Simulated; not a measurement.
Records of electronic-structure calculations.

### Be(10-15) slab (170 atoms): cost and accuracy of settings

The cell holds 170 atoms: 170 Be. Cell: a = 11.430 Å, b = 10.589 Å, c = 25.345 Å, α = 90.0°, β = 90.0°, γ = 96.2°. It derives from Be (hcp). hcp Be (a = 2.286 A, c = 3.584 A), (10-15) slab of 17 repeat layers, 5 x 1 surface cells, 14 A of vacuum; every coordinate displaced by a Gaussian of 0.09 A. Vacuum lies along c.

* method: Kohn-Sham DFT, PBE, PAW (set soft_2), plane waves (and 3 further levels or steps)
* program: unnamed code
* settings of one run: cutoff 420 eV, 2×2×1 k-mesh, Fermi-Dirac occupations, smearing width 0.1 eV, threads 4, repeats 1×1×1
* cost: 5 runs, 20 min in all on 4 threads of Intel Xeon Platinum 8259CL at 2.50GHz (Skylake/Cascade Lake), shared host (the runs of this entry)
* notes: The program’s warnings: gemm arenas ram narrowed and slots ram shed. 56 levels are partly filled, by over 2 % (on the run’s k-points), as in a metal. The geometry was built by rule, was displaced at random and isn’t relaxed at this level: its force components are 0.80 eV/Å r.m.s.
* free energy per atom: -92.4602 eV/atom
* r.m.s. force component: 0.798 eV/Å
* potential in mid-vacuum, over the Fermi level: 4.702 eV
* wall time of the 5 DFT runs: 20 min

Tightening the reference moves its forces by 3.0e-4 % with the preset high at the same cutoff, within the tolerance. No finished run tests a higher cutoff or a denser k-mesh on its own, so convergence there is open, and in a cell without a clear gap sampling can be the largest error. Among the changes of functional, dispersion, potentials or spin set against this reference, functional r2SCAN (500 eV) moves the forces most, by 48 meV/Å r.m.s. (6.0 %).

[Hosts, paths, dates, database ids (printed as entryN), source tags and the programs' standing remarks are cut or masked in the printed files.]
